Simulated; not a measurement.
# CuF (model cell, started as wurtzite): a soft mode frozen in, part 2 of 3

Aim: this structure of CuF (model cell, started as wurtzite) is to be tested for unstable modes, and one is followed downhill.

DFT PBEsol, scalar-relativistic, plane waves, PAW.

So far. Step 4 (The mode frozen in, largest atomic shift 0.14 Å): The run ends at a pressure of 0.07 GPa, with forces up to 0.13 eV/Å. Step 5 (Energy along the mode, all amplitudes (two of the runs …): The lowest of the steps tried is at 0.14 Å, 0.868 meV/atom below the parent; the bottom of the well need not coincide with a step.

The structure was built from a prototype and need not be the compound's stable phase.

## Step 6: Relaxation from the frozen mode

Starting from the lowest point found, all atoms and the cell are let go, so that strain and other modes of the same symmetry can join in.

input.yaml reads:

```yaml
crystal:
  lattice:
    - [2.7533824351, -2.4657e-06, 0.0]
    - [-1.3766890822, 2.384500368, 0.0]
    - [0.0, 0.0, 6.7521585394]
  atoms:
    - { symbol: Cu, position: [0.3245566637, 0.6491133274, 0.047034047] }
    - { symbol: Cu, position: [0.657889997, 0.315779994, 0.547034047] }
    - { symbol: F, position: [0.3626896032, 0.7253792063, 0.327965953] }
    - { symbol: F, position: [0.6960229365, 0.392045873, 0.827965953] }
kpoints:
  mp_grid: { grid: [15, 15, 6] }
hamiltonian:
  xc: pbesol
scf:
  occupations: { method: methfessel_paxton, width: 0.15 }
output:
  forces: true
  stress: true
  eigenvalues: true
relax:
  adjacent_minimum: "off"
  f_tol: 0.002
  max_steps: 120
  cell: { stress_tol: 0.03 }
```

Command:

```console
$ dft run input.yaml --threads 4 --pin off --max-ram 7168MiB --backend cpu --events-out ev --progress --plain --runs-dir out
```

Numbers of over 12 decimals in the logs are rounded to 6 here.

The log of the run:

```text
[...]
Crystal: 4 atoms, lattice volume = 44.331 Å³
Basis set: ecut = 420 eV, 857 PW (Γ), exchange–correlation on 40×40×96 points (8 copies of the dense FFT grid, shifted against one another)
Bands: 32, of which v1, the nominal top of the filled ones, is band 26 counted from 1 (25 counted from 0)
Symmetry: 2 space group operations
[...]
k-points: 368 of 1350 (time reversal used)
[...]
SCF iter   1: F=—  HF=-14776.293926 eV  |F-HF|=—  |Δ(HF+E_count)|=         —  Δρ=2.27e-2  dr2=1.44e-1  ethr=1.77e-3  ⟨swp⟩=4.9  Hψ=41337  notcnv=0
[...]
SCF iter   9: F=-14776.252562 eV  HF=-14776.252562 eV  |F-HF|=2.86e-8  |Δ(HF+E_count)|=   2.27e-7  S|Δr|=    0.00e0  Δρ=1.23e-5  dr2=4.22e-8  ethr=1.92e-10  ⟨swp⟩=7.0  Hψ=52389  notcnv=0
SCF 1 converged in 9 iterations: F = -14776.252562 eV  dr2 = 4.22e-8
[...]
relax step   1: F+E_penalty+E_count = -14776.25256236 eV  Δ(F+E_penalty+E_count) = +0.000e0 eV  max|allowed force component| = 1.210e-1 eV/Å  Δτ_max = 0.0000 Å  P = +0.067 GPa  Ω = 44.331 Å³  (9 SCF iters, dr2 threshold 1.00e-7 eV, accepted)
Crystal: 4 atoms, lattice volume = 44.397 Å³
[...]
iter 1 solved again at ethr=1.02e-6 eV; its pass at ethr=3.10e-3 eV (dr2=5.29e-4 eV) is discarded
[...]
SCF iter   7: F=-14776.254449 eV  HF=-14776.254449 eV  |F-HF|=2.20e-7  |Δ(HF+E_count)|=   6.11e-8  S|Δr|=    0.00e0  Δρ=2.04e-5  dr2=2.35e-7  ethr=7.69e-10  ⟨swp⟩=3.4  Hψ=32660  notcnv=0
SCF 2 converged in 7 iterations: F = -14776.254449 eV  dr2 = 2.35e-7
relax step   2: F+E_penalty+E_count = -14776.25444856 eV  Δ(F+E_penalty+E_count) = -1.886e-3 eV  max|allowed force component| = 8.925e-2 eV/Å  Δτ_max = 0.0082 Å  P = -0.042 GPa  Ω = 44.397 Å³  energy of the carried Pulay correction = -2.878e-4 eV  (7 SCF iters, dr2 threshold 4.00e-7 eV, accepted)
Crystal: 4 atoms, lattice volume = 44.418 Å³
Basis set: ecut = 420 eV, 869 PW (Γ), exchange–correlation on 40×40×96 points (8 copies of the dense FFT grid, shifted against one another)
[...]
SCF iter   8: F=-14776.262428 eV  HF=-14776.262428 eV  |F-HF|=2.87e-7  |Δ(HF+E_count)|=   1.03e-6  S|Δr|=    0.00e0  Δρ=3.50e-5  dr2=3.42e-7  ethr=7.69e-10  ⟨swp⟩=3.5  Hψ=46073  notcnv=0
SCF 3 converged in 8 iterations: F = -14776.262428 eV  dr2 = 3.42e-7
relax step   3: F+E_penalty+E_count = -14776.26242757 eV  Δ(F+E_penalty+E_count) = -7.979e-3 eV  max|allowed force component| = 1.135e-1 eV/Å  Δτ_max = 0.0513 Å  P = +0.582 GPa  Ω = 44.418 Å³  energy of the carried Pulay correction = -3.785e-4 eV  (8 SCF iters, dr2 threshold 4.00e-7 eV, accepted)
[... from here on, the SCF cycles and remarks between the steps are left out ...]
relax step   4: F+E_penalty+E_count = -14776.26890329 eV  Δ(F+E_penalty+E_count) = -6.476e-3 eV  max|allowed force component| = 1.787e-1 eV/Å  Δτ_max = 0.0816 Å  P = -0.556 GPa  Ω = 44.875 Å³  energy of the carried Pulay correction = -2.350e-3 eV  (9 SCF iters, dr2 threshold 4.00e-7 eV, accepted)
relax step   5: F+E_penalty+E_count = -14776.29325084 eV  Δ(F+E_penalty+E_count) = -2.435e-2 eV  max|allowed force component| = 7.345e-2 eV/Å  Δτ_max = 0.2000 Å  P = -0.283 GPa  Ω = 45.262 Å³  energy of the carried Pulay correction = -4.001e-3 eV  (9 SCF iters, dr2 threshold 4.00e-7 eV, accepted)
relax step   6: F+E_penalty+E_count = -14776.29995243 eV  Δ(F+E_penalty+E_count) = -6.702e-3 eV  max|allowed force component| = 9.204e-2 eV/Å  Δτ_max = 0.1844 Å  P = +0.421 GPa  Ω = 44.782 Å³  energy of the carried Pulay correction = -1.949e-3 eV  (9 SCF iters, dr2 threshold 4.00e-7 eV, accepted)
relax step   7: F+E_penalty+E_count = -14776.30093384 eV  Δ(F+E_penalty+E_count) = -9.814e-4 eV  max|allowed force component| = 1.023e-2 eV/Å  Δτ_max = 0.0335 Å  P = -0.009 GPa  Ω = 45.050 Å³  energy of the carried Pulay correction = -3.099e-3 eV  (8 SCF iters, dr2 threshold 4.00e-7 eV, accepted)
relax step   8: F+E_penalty+E_count = -14776.30102338 eV  Δ(F+E_penalty+E_count) = -8.954e-5 eV  max|allowed force component| = 1.951e-2 eV/Å  Δτ_max = 0.0133 Å  P = +0.008 GPa  Ω = 45.054 Å³  energy of the carried Pulay correction = -3.115e-3 eV  (8 SCF iters, dr2 threshold 5.27e-8 eV, accepted)
relax step   9: F+E_penalty+E_count = -14776.30109713 eV  Δ(F+E_penalty+E_count) = -7.375e-5 eV  max|allowed force component| = 3.671e-3 eV/Å  Δτ_max = 0.0061 Å  P = +0.027 GPa  Ω = 45.053 Å³  energy of the carried Pulay correction = -3.109e-3 eV  (8 SCF iters, dr2 threshold 2.38e-8 eV, accepted)
relax step  10: F+E_penalty+E_count = -14776.30104455 eV  Δ(F+E_penalty+E_count) = +5.258e-5 eV  max|allowed force component| = 1.320e-3 eV/Å  Δτ_max = 0.0035 Å  P = +0.000 GPa  Ω = 45.067 Å³  energy of the carried Pulay correction = -3.172e-3 eV  (8 SCF iters, dr2 threshold 4.78e-9 eV, accepted)
relax step  11: F+E_penalty+E_count = -14776.30101570 eV  Δ(F+E_penalty+E_count) = +2.886e-5 eV  max|allowed force component| = 1.939e-3 eV/Å  Δτ_max = 0.0044 Å  P = +0.014 GPa  Ω = 45.075 Å³  energy of the carried Pulay correction = -3.204e-3 eV  (10 SCF iters, accepted)
relax step  12: F+E_penalty+E_count = -14776.30098978 eV  Δ(F+E_penalty+E_count) = +2.592e-5 eV  max|allowed force component| = 1.169e-3 eV/Å  Δτ_max = 0.0002 Å  P = -0.007 GPa  Ω = 45.081 Å³  energy of the carried Pulay correction = -3.231e-3 eV  (5 SCF iters, dr2 threshold 2.48e-9 eV, accepted)
relax step  13: F+E_penalty+E_count = -14776.32014173 eV  Δ(F+E_penalty+E_count) = -1.915e-2 eV  max|allowed force component| = 5.394e-3 eV/Å  Δτ_max = 0.0000 Å  P = +0.643 GPa  Ω = 45.081 Å³  stress off target by 1.76e0 GPa  SCF on the basis re-selected at this cell (its energy is not comparable with the rows above)  (11 SCF iters)
relax step  14: F+E_penalty+E_count = -14776.32347741 eV  Δ(F+E_penalty+E_count) = -3.336e-3 eV  max|allowed force component| = 1.604e-2 eV/Å  Δτ_max = 0.0435 Å  P = +0.011 GPa  Ω = 45.643 Å³  energy of the carried Pulay correction = -2.720e-3 eV  (7 SCF iters, dr2 threshold 4.00e-7 eV, accepted)
relax step  15: F+E_penalty+E_count = -14776.32824954 eV  Δ(F+E_penalty+E_count) = -4.772e-3 eV  max|allowed force component| = 1.990e-1 eV/Å  Δτ_max = 0.0573 Å  P = +0.278 GPa  Ω = 45.783 Å³  energy of the carried Pulay correction = -3.384e-3 eV  (9 SCF iters, dr2 threshold 4.00e-7 eV, accepted)
[...]
relax step  28: F+E_penalty+E_count = -14776.35825338 eV  Δ(F+E_penalty+E_count) = -1.106e-5 eV  max|allowed force component| = 2.386e-2 eV/Å  Δτ_max = 0.0195 Å  P = +0.129 GPa  Ω = 45.871 Å³  energy of the carried Pulay correction = -3.648e-4 eV  (9 SCF iters, dr2 threshold 2.04e-8 eV, accepted)
relax step  29: F+E_penalty+E_count = -14776.35812638 eV  Δ(F+E_penalty+E_count) = +1.270e-4 eV  max|allowed force component| = 1.375e-3 eV/Å  Δτ_max = 0.0021 Å  P = +0.002 GPa  Ω = 45.911 Å³  energy of the carried Pulay correction = -5.328e-4 eV  (6 SCF iters, dr2 threshold 1.68e-7 eV, accepted)
relax step  30: F+E_penalty+E_count = -14776.35965479 eV  Δ(F+E_penalty+E_count) = -1.528e-3 eV  max|allowed force component| = 1.414e-3 eV/Å  Δτ_max = 0.0000 Å  P = +0.040 GPa  Ω = 45.911 Å³  stress off target by 2.26e-1 GPa  SCF on the basis re-selected at this cell (its energy is not comparable with the rows above)  (7 SCF iters)
relax step  31: F+E_penalty+E_count = -14776.36001663 eV  Δ(F+E_penalty+E_count) = -3.618e-4 eV  max|allowed force component| = 1.992e-3 eV/Å  Δτ_max = 0.0093 Å  P = +0.020 GPa  Ω = 45.926 Å³  energy of the carried Pulay correction = -1.035e-4 eV  (7 SCF iters, dr2 threshold 1.27e-7 eV, accepted)
relax step  32: F+E_penalty+E_count = -14776.35968711 eV  Δ(F+E_penalty+E_count) = +3.295e-4 eV  max|allowed force component| = 4.674e-2 eV/Å  Δτ_max = 0.0069 Å  P = -0.099 GPa  Ω = 45.983 Å³  energy of the carried Pulay correction = -3.228e-4 eV  (8 SCF iters, dr2 threshold 1.19e-8 eV, rejected (line search))
relax step  33: F+E_penalty+E_count = -14776.35996323 eV  Δ(F+E_penalty+E_count) = +5.341e-5 eV  max|allowed force component| = 7.171e-4 eV/Å  Δτ_max = 0.0018 Å  P = +0.006 GPa  Ω = 45.946 Å³  energy of the carried Pulay correction = -1.901e-4 eV  (10 SCF iters, accepted)
relax step  34: F+E_penalty+E_count = -14776.35988471 eV  Δ(F+E_penalty+E_count) = +7.851e-5 eV  max|allowed force component| = 5.436e-3 eV/Å  Δτ_max = 0.0030 Å  P = -0.058 GPa  Ω = 45.968 Å³  energy of the carried Pulay correction = -2.620e-4 eV  (8 SCF iters, dr2 threshold 2.33e-9 eV, rejected (line search))
relax step  35: F+E_penalty+E_count = -14776.35994629 eV  Δ(F+E_penalty+E_count) = +1.694e-5 eV  max|allowed force component| = 3.381e-4 eV/Å  Δτ_max = 0.0009 Å  P = +0.003 GPa  Ω = 45.952 Å³  energy of the carried Pulay correction = -2.144e-4 eV  (10 SCF iters, accepted)
relax step  36: F+E_penalty+E_count = -14776.36035472 eV  Δ(F+E_penalty+E_count) = -4.084e-4 eV  max|allowed force component| = 3.248e-4 eV/Å  Δτ_max = 0.0000 Å  P = +0.013 GPa  Ω = 45.952 Å³  stress off target by 1.08e-1 GPa  SCF on the basis re-selected at this cell (its energy is not comparable with the rows above)  (9 SCF iters)
relax step  37: F+E_penalty+E_count = -14776.36041753 eV  Δ(F+E_penalty+E_count) = -6.280e-5 eV  max|allowed force component| = 4.456e-3 eV/Å  Δτ_max = 0.0076 Å  P = -0.009 GPa  Ω = 45.958 Å³  energy of the carried Pulay correction = -5.681e-5 eV  (8 SCF iters, dr2 threshold 2.89e-8 eV, accepted)
relax step  38: F+E_penalty+E_count = -14776.36039196 eV  Δ(F+E_penalty+E_count) = +2.557e-5 eV  max|allowed force component| = 1.032e-3 eV/Å  Δτ_max = 0.0039 Å  P = -0.004 GPa  Ω = 45.969 Å³  energy of the carried Pulay correction = -9.969e-5 eV  (8 SCF iters, dr2 threshold 1.24e-9 eV, accepted)
relax step  39: F+E_penalty+E_count = -14776.36060243 eV  Δ(F+E_penalty+E_count) = -2.105e-4 eV  max|allowed force component| = 9.443e-4 eV/Å  Δτ_max = 0.0000 Å  P = -0.001 GPa  Ω = 45.969 Å³  stress off target by 4.86e-2 GPa  SCF on the basis re-selected at this cell (its energy is not comparable with the rows above)  (8 SCF iters)
relax step  40: F+E_penalty+E_count = -14776.36061838 eV  Δ(F+E_penalty+E_count) = -1.594e-5 eV  max|allowed force component| = 2.326e-4 eV/Å  Δτ_max = 0.0027 Å  P = +0.004 GPa  Ω = 45.972 Å³  energy of the carried Pulay correction = -1.968e-5 eV  (8 SCF iters, dr2 threshold 5.91e-9 eV, accepted)
relax step  41: F+E_penalty+E_count = -14776.36059137 eV  Δ(F+E_penalty+E_count) = +2.701e-5 eV  max|allowed force component| = 1.581e-3 eV/Å  Δτ_max = 0.0010 Å  P = -0.008 GPa  Ω = 45.979 Å³  energy of the carried Pulay correction = -4.843e-5 eV  (9 SCF iters, accepted)
relax step  42: F+E_penalty+E_count = -14776.36061601 eV  Δ(F+E_penalty+E_count) = -2.464e-5 eV  max|allowed force component| = 1.702e-3 eV/Å  Δτ_max = 0.0000 Å  P = -0.007 GPa  Ω = 45.979 Å³  stress off target by 3.41e-2 GPa  SCF on the basis re-selected at this cell (its energy is not comparable with the rows above)  (7 SCF iters)
relax step  43: F+E_penalty+E_count = -14776.36062478 eV  Δ(F+E_penalty+E_count) = -8.767e-6 eV  max|allowed force component| = 1.600e-4 eV/Å  Δτ_max = 0.0010 Å  P = +0.000 GPa  Ω = 45.977 Å³  energy of the carried Pulay correction = +7.695e-8 eV  (8 SCF iters, dr2 threshold 2.91e-9 eV, accepted)
[...]
SCF iter   6: F=-14776.360618 eV  HF=-14776.360618 eV  |F-HF|=1.82e-12  |Δ(HF+E_count)|=  1.82e-12  S|Δr|=    0.00e0  Δρ=7.00e-8  dr2=1.35e-12  ethr=1.00e-12  ⟨swp⟩=4.0  Hψ=52648  notcnv=0
SCF 44 converged in 6 iterations: F = -14776.360618 eV  dr2 = 1.35e-12
relax step  44: F+E_penalty+E_count = -14776.36061774 eV  Δ(F+E_penalty+E_count) = +7.036e-6 eV  max|allowed force component| = 1.558e-4 eV/Å  Δτ_max = 0.0000 Å  P = +0.001 GPa  Ω = 45.977 Å³  stress off target by 1.49e-2 GPa  SCF on the basis re-selected at this cell (its energy is not comparable with the rows above)  (6 SCF iters)
basis re-selected at this cell: Δ(F+E_penalty+E_count) = +7.036e-6 eV, ΔP = +0.000 GPa vs the last step (what re-selecting the basis moved, of the pressure what is left beyond the Pulay correction that the steps carried, after the strain that the cell walked since its last selection, with what the two solves' SCF thresholds leave and, on support functions, any second-order correction that the steps lacked; it is no m [...]
SCF converged after 6 iterations
[...]
Free energy (F): -14776.360618 eV
[...]
Internal energy: -14776.364199 eV  (E = F + TS)
E sigma→0 (E₀):  -14776.361513 eV
Entropy (-TS):   0.003581 eV (0.895 meV/atom)
Fermi energy:    9.506623 eV
[...]
--- Forces (eV/Å), atoms counted from 1 ---
  atom   1  Cu     0.00000000     0.00009803     0.00011255
  atom   2  Cu    -0.00000000    -0.00003052    -0.00015609
  atom   3  F     -0.00000000    -0.00006605    -0.00007499
  atom   4  F     -0.00000000    -0.00000165     0.00011724
  max |Σ_I F_I| component: 1.29e-6 eV/Å
--- Stress (GPa, compression-positive) ---
       -0.000333      -0.000000      -0.000000
       -0.000000      -0.003044      -0.013023
       -0.000000      -0.013023       0.005396
  P = ⅓ Tr σ = 0.0007 GPa (0.007 kbar)
--- Band table (eV; the first three rows and the last of 368) ---
  k-point 0: bands = [... 22 lower, 8.2539, 8.3470, 8.4638, 8.9753, 9.6420, 13.0167, 15.0959, 20.9573, ... 2 higher]
  k-point 1: bands = [... 22 lower, 8.2610, 8.3057, 8.4687, 9.0160, 9.7830, 12.5799, 15.5774, 20.1493, ... 2 higher]
  k-point 2: bands = [... 22 lower, 8.2444, 8.2658, 8.4715, 9.0843, 10.2044, 11.7711, 16.5406, 18.9077, ... 2 higher]
  k-point 367: bands = [... 22 lower, 8.4267, 8.6555, 8.9924, 9.2465, 12.3861, 13.4600, 18.5374, 18.8189, ... 2 higher]
--- Relaxed structure (36 steps of the walk, 33 accepted, 8 SCFs on fresh bases) ---
  F+E_penalty+E_count = -14776.36061774 eV   max|allowed force component| = 1.558e-4 eV/Å   (the final SCF, on the basis selected at the relaxed cell)
  cell:  # Å, volume = 45.9774 Å³
    - [2.738699, -2.452545315967429e-6, -6.441537333103185e-17]
    - [-1.369347, 2.398652, -0.461787]
    - [-1.1710076245104127e-6, -1.307636, 7.250707]
  atoms:
    - { symbol: Cu, position: [0.334915, 0.669831, 0.052926] }
    - { symbol: Cu, position: [0.582425, 0.164850, 0.562015] }
    - { symbol: F, position: [0.333697, 0.667394, 0.306631] }
    - { symbol: F, position: [0.790122, 0.580244, 0.828428] }
```

Run time: 10 min. Hardware: 4 threads of Arm Neoverse V2, shared host; peak memory 0.69 GiB.

Relaxation path (22 of 44):

| step | energy less that of the first step (eV) | largest force component (eV/Å) | pressure (GPa) | volume (Å³) |
| --- | --- | --- | --- | --- |
| 1 | 0.0000 | 0.1210 | 0.07 | 44.33 |
| 3 | -0.0099 | 0.1135 | 0.58 | 44.42 |
| 5 | -0.0407 | 0.0735 | -0.28 | 45.26 |
| 7 | -0.0484 | 0.0102 | -0.01 | 45.05 |
| 9 | -0.0485 | 0.0037 | 0.03 | 45.05 |
| 11 | -0.0485 | 0.0019 | 0.01 | 45.07 |
| 13* | -0.0676 | 0.0054 | 0.64 | 45.08 |
| 15 | -0.0757 | 0.1990 | 0.28 | 45.78 |
| 17 | -0.0825 | 0.0118 | 0.00 | 45.50 |
| 19 | -0.0827 | 0.0038 | 0.01 | 45.49 |
| 21* | -0.0938 | 0.0022 | 0.38 | 45.50 |
| 24 | -0.0992 | 0.0014 | -0.01 | 45.82 |
| 26* | -0.1041 | 0.0017 | 0.11 | 45.81 |
| 28 | -0.1057 | 0.0239 | 0.13 | 45.87 |
| 30* | -0.1071 | 0.0014 | 0.04 | 45.91 |
| 32 | -0.1071 | 0.0467 | -0.10 | 45.98 |
| 34 | -0.1073 | 0.0054 | -0.06 | 45.97 |
| 36* | -0.1078 | 0.0003 | 0.01 | 45.95 |
| 38 | -0.1078 | 0.0010 | 0.00 | 45.97 |
| 40 | -0.1081 | 0.0002 | 0.00 | 45.97 |
| 42* | -0.1081 | 0.0017 | -0.01 | 45.98 |
| 44* | -0.1081 | 0.0002 | 0.00 | 45.98 |

Relaxation steps marked * repeat the geometry before them on a plane-wave basis chosen anew for their cell, so energy and pressure can jump there. Other such steps can lie between the rows shown. Relaxation steps 18, 32, 34 were tried and not accepted.

Forces are held to the 2 operations that the run works with; a distortion that breaks them can't arise in this run.

| cell as run | before | after | change |
| --- | --- | --- | --- |
| a (Å) | 2.753 | 2.739 | -0.5 % |
| b (Å) | 2.753 | 2.800 | +1.7 % |
| c (Å) | 6.752 | 7.368 | +9.1 % |
| α (°) | 90.00 | 108.32 | +20.4 % |
| γ (°) | 120.00 | 119.27 | -0.6 % |
| volume (Å³/atom) | 11.08 | 11.49 | +3.7 % |

The atoms that moved most (Å, as changes of fractional coordinates times the final cell):

| atom | dx | dy | dz | length |
| --- | --- | --- | --- | --- |
| F4 | 0.000 | 0.451 | -0.084 | 0.458 |
| Cu2 | 0.000 | -0.382 | 0.178 | 0.421 |
| F3 | 0.000 | -0.111 | -0.128 | 0.169 |
| Cu1 | 0.000 | 0.042 | 0.033 | 0.054 |

Final coordinates:

```xyz
4
Lattice="2.7387 0.0000 0.0000 -1.3693 2.3987 -0.4618 0.0000 -1.3076 7.2507" Properties=species:S:1:pos:R:3 pbc="T T T"
Cu    0.0000    1.5375    0.0744
Cu    1.3693   -0.3395    3.9989
F     0.0000    1.1999    1.9151
F     1.3693    0.3085    5.7387
```

This step gave:

| Item | Value |
| --- | --- |
| pressure | 6.73e-4 GPa |
| volume per atom | 11.49 Å³ |
| gap on the k-mesh | 0.2019 eV |

The distorted start has space group Cm; the relaxation ends in Cm.

## Step 7: The new phase in its own primitive cell

The relaxed structure is symmetrised, reduced to its primitive cell and relaxed tightly, as its phonons need.

input.yaml reads:

```yaml
crystal:
  lattice:
    - [2.442697492, -1.3693493063, 0.0]
    - [2.442697492, 1.3693493063, 0.0]
    - [-2.2306075386, 0.0, 6.8727558482]
  atoms:
    - { symbol: Cu, position: [0.2819890277, 0.2819890277, 0.9470735997] }
    - { symbol: Cu, position: [0.0204098424, 0.0204098424, 0.4379850316] }
    - { symbol: F, position: [0.0270657528, 0.0270657528, 0.693368986] }
    - { symbol: F, position: [0.9616945775, 0.9616945775, 0.1715723827] }
kpoints:
  mp_grid: { grid: [14, 14, 6] }
hamiltonian:
  xc: pbesol
scf:
  occupations: { method: methfessel_paxton, width: 0.15 }
output:
  forces: true
  stress: true
  eigenvalues: true
relax:
  adjacent_minimum: "off"
  f_tol: 0.001
  max_steps: 60
  cell: { stress_tol: 0.01 }
```

The log of the run:

```text
[...]
Crystal: 4 atoms, lattice volume = 45.977 Å³
Basis set: ecut = 420 eV, 905 PW (Γ), exchange–correlation on 40×40×100 points (8 copies of the dense FFT grid, shifted against one another)
Bands: 32, of which v1, the nominal top of the filled ones, is band 26 counted from 1 (25 counted from 0)
Symmetry: 2 space group operations
[...]
k-points: 324 of 1176 (time reversal used)
[...]
cell:  # Å, volume = 45.9799 Å³
    - [2.442929, -1.369398, 0.00226284]
    - [2.442929, 1.369398, 0.00226284]
    - [-2.224452, 5.752047822096604e-19, 6.870165]
  atoms:
    - { symbol: Cu, position: [0.282193, 0.282193, 0.947026] }
    - { symbol: Cu, position: [0.020198, 0.020198, 0.437963] }
    - { symbol: F, position: [0.027073, 0.027073, 0.693520] }
    - { symbol: F, position: [0.961695, 0.961695, 0.171491] }
[key lines of the parts left out:]
SCF converged after 8 iterations
Free energy (F): -14776.360666 eV
Fermi energy:    9.506322 eV
P = ⅓ Tr σ = -0.0000 GPa (-0.000 kbar)
```

It took 75 s on 4 threads; peak memory 0.63 GiB; 4.9 min of CPU time.

Little changed from the start: no atom moved by 0.005 Å and no cell edge by 0.1 %.

Numbers from this step:

| Quantity | Value |
| --- | --- |
| pressure | -4.36e-5 GPa |
| gap on the k-mesh | 0.2026 eV |
| direct gap on mesh | 0.6659 eV |

The largest force component left is 0.27 meV/Å and the pressure is 0.000 GPa, within the tolerances set. The cell now holds 11.49 Å³/atom.

(Part 2 of 3 ends here.)

[Logs are printed without paths, hosts, clocks, repeated set-up lines and the standing remarks that a program may print on its own settings, such as how far it seeks lower states.]

[Hosts, paths, dates, database ids (printed as entryN), source tags and the programs' standing remarks are cut or masked in the printed files.]
